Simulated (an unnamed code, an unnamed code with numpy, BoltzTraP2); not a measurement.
Records of electronic-structure calculations.

### What limits the mobility in CsH (invented, h-BN type)

The structure is hexagonal, space group P6_3/mmc (No. 194). The conventional cell has a = 5.095 Å, b = 5.095 Å, c = 6.080 Å, α = 90.00°, β = 90.00°, γ = 120.00°. Nearest to Cs lie 5 H at 2.94 to 3.04 Å. Nearest to H lie 5 Cs at 2.94 to 3.04 Å. Farther neighbours are not listed.

```yaml
method: DFT LDA, scalar-relativistic, plane waves, PAW
program: the unnamed code and the unnamed code with numpy post-processing
settings_of_one_run: cutoff 420 eV, 6×6×4 k-mesh, fixed occupations
cost: 3 runs, 65 s in all on 2 threads of Arm Neoverse V1, shared host (the runs of this entry)
notes: The structure was built from a prototype and need not be the compound’s stable phase. The continuum model cannot tell whether a carrier traps itself on a few atoms, as holes do in many halides and oxides. These are closed-form models on parabolic, isotropic bands, good for trends. They leave out intervalley, optical deformation and piezoelectric scattering, so where polar coupling is weak the mobilities can be several times too high, for holes up to ten times. Semilocal functionals usually give gaps that are too small, and light masses that are too light along with them. Spin–orbit coupling is left out, which can shift and split bands of the heavier elements. The structure was built on a prototype and is not known to exist; its stability against other structures was not tested.
electron_polaron: α = 2.99, binding 282 meV, Hellwarth mobility (polar modes) 7.36 cm²/Vs at 300 K
hole_polaron: α = 2.3, binding 214 meV, Hellwarth mobility (polar modes) 15.9 cm²/Vs at 300 K
froehlich_estimate_of_the_gap_shift: -476 meV, zero-point, weak-coupling estimate
```

Both carriers couple with intermediate strength, and form large polarons of raised mass. No relaxation-time mobility is given for the electron: the model takes no shear part into its acoustic potential for this edge.

[Launcher and loader lines and one remark on files are left out of these logs.]

[Logs are printed without paths, hosts, clocks, repeated set-up lines and the standing remarks that a program may print on its own settings, such as how far it seeks lower states.]

[Hosts, paths, dates, database ids (printed as entryN), source tags and the programs' standing remarks are cut or masked in the printed files.]
